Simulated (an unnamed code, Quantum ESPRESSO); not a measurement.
# Ga2S2, 1 layer: biaxial strain by an ASE script, part 2 of 2

Aim: band edges, gap and stiffness of Ga2S2, 1 layer under biaxial strain.

Quantum ESPRESSO 7.5; plane-wave DFT, PBE, GBRV ultrasoft pseudopotentials; geometry by the unnamed code with PAW datasets.

So far: Set-up; Geometry from the unnamed code.

## (3) The script

Under ESM bc1 levels count from the vacuum, or from the mean of the two vacuum levels where the sheet has a dipole, so band edges at unlike strains can be compared.

Level of this step: plane-wave DFT, PBE, GBRV ultrasoft pseudopotentials (Quantum ESPRESSO 7.5).

Contents of run.py:

```python
import json
import numpy as np
from ase import Atoms
from ase.calculators.espresso import Espresso, EspressoProfile

profile = EspressoProfile(command='mpirun -n 2 pw.x -nk 2', pseudo_dir='../pseudo')
pseudopotentials = {'Ga': 'ga_pbe_v1.4.uspp.F.UPF', 'S': 's_pbe_v1.4.uspp.F.UPF'}
system = {'ecutwfc': 40, 'ecutrho': 200, 'occupations': 'smearing', 'smearing': 'fd', 'degauss': 0.002}


def calculator(name, kpts, **extra):
    data = dict(control=dict(tprnfor=True, verbosity='high', disk_io='none'),
                system=system | extra,
                electrons=dict(conv_thr=1e-09, mixing_beta=0.4, mixing_mode='plain',
                               electron_maxstep=100))
    return Espresso(profile=profile, directory=name, pseudopotentials=pseudopotentials, kpts=kpts, input_data=data)


def centre(atoms):
    z = atoms.positions[:, 2]
    atoms.positions[:, 2] -= (z.max() + z.min()) / 2  # ESM wants the slab about z = 0
    return atoms

sheet = Atoms(
    ['S', 'Ga', 'Ga', 'S'],
    scaled_positions=[
        [0.3333333333, 0.6666666667, 0.3807026452],
        [0.0000000000, 0.0000000000, 0.4364344071],
        [0.0000000000, 0.0000000000, 0.5635656506],
        [0.3333333333, 0.6666666667, 0.6192972971]],
    cell=[
        [3.628642846427, 0.000000000000, 0.000000000000],
        [-1.814321423214, 3.142496886267, 0.000000000000],
        [0.000000000000, 0.000000000000, 19.438751610400]],
    pbc=True)

rows = []
for strain in [-0.03, -0.015, 0.0, 0.015, 0.03]:
    atoms = sheet.copy()
    atoms.set_cell(sheet.cell.array * [[1 + strain], [1 + strain], [1]], scale_atoms=True)
    atoms = centre(atoms)
    atoms.calc = calculator(f's{strain:+.3f}', (12, 12, 1), assume_isolated='esm', esm_bc='bc1', nbnd=29)
    energy = atoms.get_potential_energy()
    levels = np.array([atoms.calc.get_eigenvalues(kpt=i) for i in range(len(atoms.calc.get_ibz_k_points()))])
    top, bottom = levels[:, 24].max(), levels[:, 25].min()
    direct = (levels[:, 25] - levels[:, 24]).min()
    rows.append([strain, energy, top, bottom, direct])
    print(f'strain {strain:+.3f}: E = {energy:.5f} eV, valence top {top:.3f}, conduction bottom {bottom:.3f}, '
          f'gap {bottom - top:.3f}, least direct gap {direct:.3f} eV')

x, energy, top, bottom, direct = np.array(rows).T
area = np.linalg.norm(np.cross(*sheet.cell[:2]))
stiffness = np.polyfit(x, energy, 2)[0] / area * 16.0218  # C11 + C12, heights clamped
print(f'valence and conduction edges move by {np.polyfit(x, top, 1)[0]:.2f} and {np.polyfit(x, bottom, 1)[0]:.2f} eV per unit biaxial strain')
print(f'C11 + C12 with clamped heights: {stiffness:.1f} N/m')
json.dump(dict(rows=rows, stiffness=stiffness), open('result.json', 'w'))
```

The run is started by

```sh
> OMP_NUM_THREADS=1 python run.py
```

What it wrote:

```text
strain -0.030: E = -11960.26906 eV, valence top -6.239, conduction bottom -3.604, gap 2.635, least direct gap 3.086 eV
strain -0.015: E = -11960.34224 eV, valence top -6.233, conduction bottom -3.677, gap 2.556, least direct gap 2.766 eV
strain +0.000: E = -11960.36599 eV, valence top -6.228, conduction bottom -3.865, gap 2.363, least direct gap 2.470 eV
strain +0.015: E = -11960.34637 eV, valence top -6.232, conduction bottom -4.137, gap 2.095, least direct gap 2.198 eV
strain +0.030: E = -11960.28889 eV, valence top -6.242, conduction bottom -4.392, gap 1.849, least direct gap 1.952 eV
valence and conduction edges move by -0.03 and -13.58 eV per unit biaxial strain
C11 + C12 with clamped heights: 135.9 N/m
```

The input that ASE wrote for the first run, and its log:

```
&CONTROL
   verbosity        = 'high'
   tprnfor          = .true.
   disk_io          = 'none'
   pseudo_dir       = '../pseudo'
/
&SYSTEM
   nbnd             = 29
   ecutwfc          = 40
   ecutrho          = 200
   occupations      = 'smearing'
   degauss          = 0.002
   smearing         = 'fd'
   assume_isolated  = 'esm'
   esm_bc           = 'bc1'
   ntyp             = 2
   nat              = 4
   ibrav            = 0
/
&ELECTRONS
   electron_maxstep = 100
   conv_thr         = 1e-09
   mixing_mode      = 'plain'
   mixing_beta      = 0.4
/
&IONS
/
&CELL
/
&FCP
/
&RISM
/
ATOMIC_SPECIES
S 32.06 s_pbe_v1.4.uspp.F.UPF
Ga 69.723 ga_pbe_v1.4.uspp.F.UPF

K_POINTS automatic
12 12 1  0 0 0

CELL_PARAMETERS angstrom
3.51978356103419 0.00000000000000 0.00000000000000
-1.75989178051758 3.04822197967899 0.00000000000000
0.00000000000000 0.00000000000000 19.43875161040000

ATOMIC_POSITIONS angstrom
S -0.0000000002 2.0321479866 -2.3189910869  
Ga 0.0000000000 0.0000000000 -1.2356352105  
Ga 0.0000000000 0.0000000000 1.2356374538  
S -0.0000000002 2.0321479866 2.3189910869
```

```text
Program PWSCF v.7.5 starts
[citation notice left out]

     Parallel version (MPI & OpenMP), running on       2 processor cores
     Number of MPI processes:                 2
     Threads/MPI process:                     1

     MPI processes distributed on     1 nodes
[... 1 line left out ...]

Warning: card &CELL ignored
Warning: card &FCP ignored
Warning: card &RISM ignored

     Current dimensions of program PWSCF are:
     Max number of different atomic species (ntypx) = 10
     Max number of k-points (npk) =  40000
     Max angular momentum in pseudopotentials (lmaxx) =  4
     Message from routine setup:
     using ibrav=0 with symmetry is DISCOURAGED, use correct ibrav instead

     K-points division:     npool     =       2
     Subspace diagonalization in iterative solution of the eigenvalue problem:
     a serial algorithm will be used

     G-vector sticks info
     --------------------
     sticks:   dense  smooth     PW     G-vecs:    dense   smooth      PW
     Sum         595     499    151                66999    48213    8055

     Using Slab Decomposition

     bravais-lattice index     =            0
     lattice parameter (alat)  =       6.6514  a.u.
     unit-cell volume          =    1407.4323 (a.u.)^3
     number of atoms/cell      =            4
     number of atomic types    =            2
     number of electrons       =        50.00
     number of Kohn-Sham states=           29
     kinetic-energy cutoff     =      40.0000  Ry
     charge density cutoff     =     200.0000  Ry
     scf convergence threshold =      1.0E-09
     mixing beta               =       0.4000
     number of iterations used =            8  plain     mixing
     Exchange-correlation=  SLA  PW   PBX  PBC
                           (   1   4   3   4   0   0   0)

     Effective Screening Medium Method
     =================================
     Boundary Conditions: Vacuum-Slab-Vacuum
     total charge in unit cell        =   0.0000
     grid points for fit at edges     =        4

[... 10 lines left out ...]
     PseudoPot. # 1 for S  read from file:
     ../pseudo/s_pbe_v1.4.uspp.F.UPF
     Pseudo is Ultrasoft + core correction, Zval =  6.0
     Generated by new atomic code, or converted to UPF format
     Using radial grid of  907 points,  6 beta functions with:
                l(1) =   0
                l(2) =   0
                l(3) =   1
                l(4) =   1
                l(5) =   2
                l(6) =   2
     Q(r) pseudized with  8 coefficients,  rinner =    1.300   1.300   1.300
                                                       1.300   1.300

     PseudoPot. # 2 for Ga read from file:
     ../pseudo/ga_pbe_v1.4.uspp.F.UPF
     Pseudo is Ultrasoft + core correction, Zval = 19.0
     Generated by new atomic code, or converted to UPF format
     Using radial grid of  871 points,  6 beta functions with:
                l(1) =   0
[... 681 lines left out ...]
     estimated scf accuracy    <          5.9E-10 Ry
     smearing contrib. (-TS)   =      -0.00000000 Ry
     internal energy E=F+TS    =    -879.06363913 Ry

     The total energy is F=E-TS. E is the sum of the following terms:
     one-electron contribution =    2141.68896978 Ry
     hartree contribution      =   -1077.29750225 Ry
     xc contribution           =    -114.07838427 Ry
     ewald contribution        =   -1829.37672239 Ry

     convergence has been achieved in  16 iterations

     negative rho (up, down):  3.089E-04 0.000E+00

     Forces acting on atoms (cartesian axes, Ry/au):

     atom    1 type  1   force =    -0.00000000   -0.00000000   -0.01960178
     atom    2 type  2   force =     0.00000000    0.00000000    0.01947488
     atom    3 type  2   force =     0.00000000    0.00000000   -0.01947488
     atom    4 type  1   force =     0.00000000    0.00000000    0.01960178
     The non-local contrib.  to forces
     atom    1 type  1   force =     0.00000000   -0.00000000    0.26403502
     atom    2 type  2   force =     0.00000000    0.00000000   -0.52358925
     atom    3 type  2   force =     0.00000000   -0.00000000    0.52358925
     atom    4 type  1   force =    -0.00000000    0.00000000   -0.26403502
     The ionic contribution  to forces
     atom    1 type  1   force =     0.00000000   -0.00000000  -77.57496938
     atom    2 type  2   force =    -0.00000000    0.00000000 -131.76341709
     atom    3 type  2   force =    -0.00000000    0.00000000  131.76345087
     atom    4 type  1   force =     0.00000000   -0.00000000   77.57493560
     The local contribution  to forces
     atom    1 type  1   force =     0.00000000   -0.00000000   77.30536638
     atom    2 type  2   force =    -0.00000000   -0.00000000  132.30523411
     atom    3 type  2   force =    -0.00000000   -0.00000000 -132.30789835
     atom    4 type  1   force =     0.00000000   -0.00000000  -77.30536544
     The core correction contribution to forces
     atom    1 type  1   force =    -0.00000000    0.00000000   -0.01404466
     atom    2 type  2   force =     0.00000000   -0.00000000   -0.00006155
     atom    3 type  2   force =     0.00000000   -0.00000000    0.00000970
     atom    4 type  1   force =    -0.00000000    0.00000000    0.01404466
     The Hubbard contrib.    to forces
     atom    1 type  1   force =     0.00000000    0.00000000    0.00000000
     atom    2 type  2   force =     0.00000000    0.00000000    0.00000000
     atom    3 type  2   force =     0.00000000    0.00000000    0.00000000
     atom    4 type  1   force =     0.00000000    0.00000000    0.00000000
     The SCF correction term to forces
     atom    1 type  1   force =    -0.00000000    0.00000000   -0.00000557
     atom    2 type  2   force =    -0.00000000   -0.00000000   -0.00003249
     atom    3 type  2   force =    -0.00000000   -0.00000000    0.00003249
     atom    4 type  1   force =    -0.00000000    0.00000000    0.00000557

     Total force =     0.039077     Total SCF correction =     0.000047
     Message from routine punch:
     Nothing written, as per user request (disk_io='none')

[... 1 line left out ...]

[... 1 line left out ...]

[... 1 line left out ...]

[... 3 lines left out ...]

[... 1 line left out ...]

[... 2 lines left out ...]

[... 1 line left out ...]

[... 1 line left out ...]

=------------------------------------------------------------------------------=
   JOB DONE.
=------------------------------------------------------------------------------=
```

Numbers from this step:

- biaxial stiffness: 135.9 N/m

The band edge from the vacuum level by biaxial strain:

```tsv
biaxial strain (%)	valence top (eV)	conduction bottom (eV)
-3.00	-6.24	-3.60
-1.50	-6.23	-3.68
0.00	-6.23	-3.87
1.50	-6.23	-4.14
3.00	-6.24	-4.39
```

Gap against biaxial strain:

```tsv
biaxial strain (%)	on the mesh (eV)	least direct (eV)
-3.00	2.64	3.09
-1.50	2.56	2.77
0.00	2.36	2.47
1.50	2.10	2.20
3.00	1.85	1.95
```

Energy over the lowest against biaxial strain:

```tsv
biaxial strain (%)	energy over the lowest (meV)
-3.00	96.9
-1.50	23.7
0.00	0
1.50	19.6
3.00	77.1
```

## (4) The script: LDA, GBRV ultrasoft

Level of this step: plane-wave DFT, LDA, GBRV ultrasoft pseudopotentials (Quantum ESPRESSO 7.5).

run.py, as its differences from the input of step 3:

```diff
@@ -6,3 +6,3 @@
 profile = EspressoProfile(command='mpirun -n 2 pw.x -nk 2', pseudo_dir='../pseudo')
-pseudopotentials = {'Ga': 'ga_pbe_v1.4.uspp.F.UPF', 'S': 's_pbe_v1.4.uspp.F.UPF'}
+pseudopotentials = {'Ga': 'ga_lda_v1.4.uspp.F.UPF', 'S': 's_lda_v1.4.uspp.F.UPF'}
 system = {'ecutwfc': 40, 'ecutrho': 200, 'occupations': 'smearing', 'smearing': 'fd', 'degauss': 0.002}
```

The run is started by

```sh
> OMP_NUM_THREADS=1 python run.py
```

What it wrote:

```text
strain -0.030: E = -11949.98007 eV, valence top -6.444, conduction bottom -3.910, gap 2.534, least direct gap 2.907 eV
strain -0.015: E = -11949.96667 eV, valence top -6.435, conduction bottom -3.988, gap 2.447, least direct gap 2.589 eV
strain +0.000: E = -11949.90759 eV, valence top -6.428, conduction bottom -4.253, gap 2.175, least direct gap 2.295 eV
strain +0.015: E = -11949.80876 eV, valence top -6.428, conduction bottom -4.519, gap 1.910, least direct gap 2.028 eV
strain +0.030: E = -11949.67577 eV, valence top -6.435, conduction bottom -4.768, gap 1.668, least direct gap 1.787 eV
valence and conduction edges move by 0.16 and -14.97 eV per unit biaxial strain
C11 + C12 with clamped heights: 124.4 N/m
```

Read from the output:

| Property | Result |
| --- | --- |
| biaxial stiffness | 124.4 N/m |

Band edge from the vacuum level against biaxial strain:

```tsv
biaxial strain (%)	valence top (eV)	conduction bottom (eV)
-3.00	-6.44	-3.91
-1.50	-6.43	-3.99
0.00	-6.43	-4.25
1.50	-6.43	-4.52
3.00	-6.44	-4.77
```

The gap by biaxial strain:

```tsv
biaxial strain (%)	on the mesh (eV)	least direct (eV)
-3.00	2.53	2.91
-1.50	2.45	2.59
0.00	2.17	2.29
1.50	1.91	2.03
3.00	1.67	1.79
```

The energy over the lowest by biaxial strain:

```tsv
biaxial strain (%)	energy over the lowest (meV)
-3.00	0
-1.50	13.4
0.00	72.5
1.50	171
3.00	304
```

## (5) By hand

Under equal strain ε in the plane, E = A (C11 + C12) ε². From the points at ±1.5 %: d²E/dε² = (23.75 + 19.62 − 2 × 0.00) meV / 0.015² = 193 eV, and 193/(2 × 11.403 Å²) × 16.02 = 135 N/m.

## (6) Results

| Quantity | Value |
| --- | --- |
| C11 + C12, heights clamped, PBE, GBRV ultrasoft | 136 N/m |
| gap on the mesh at zero strain, PBE, GBRV ultrasoft | 2.36 eV |
| valence top below the vacuum at zero strain, PBE, GBRV ultrasoft | 6.23 eV |
| shift of the valence top per unit biaxial strain, PBE, GBRV ultrasoft | -0.0 eV |
| C11 + C12, heights clamped, LDA, GBRV ultrasoft | 124 N/m |
| gap on the mesh at zero strain, LDA, GBRV ultrasoft | 2.17 eV |
| valence top below the vacuum at zero strain, LDA, GBRV ultrasoft | 6.43 eV |
| shift of the valence top per unit biaxial strain, LDA, GBRV ultrasoft | 0.2 eV |

The sheet's biaxial stiffness comes to 136 N/m and its gap at zero strain to 2.36 eV (PBE, GBRV ultrasoft). From −3 % to +3 % the gap on the mesh goes from 2.64 to 1.85 eV; it is indirect at every strain. The conduction bottom bends along the series, so the script's straight-line slope describes it poorly. Heights are clamped under strain, which makes a sheet with several atomic planes too stiff. Zero strain is the PBE cell; under LDA the energy is lowest at or beyond the end of the range, so its stiffness is taken away from its own minimum. Semilocal gaps are too small. Spin-orbit coupling is left out; depending on the atoms that carry the levels of interest, it can split and shift them by some tens of meV.

[Logs are printed without paths, hosts, clocks, repeated set-up lines and the standing remarks that a program may print on its own settings, such as how far it seeks lower states.]

[Hosts, paths, dates, database ids (printed as entryN), source tags and the programs' standing remarks are cut or masked in the printed files.]

[Maps of the electrostatic potential energy from the unnamed code leave out the sawtooth potential of an applied field or a dipole correction, so their vacuum need not be flat; planar profiles and work functions include it.]
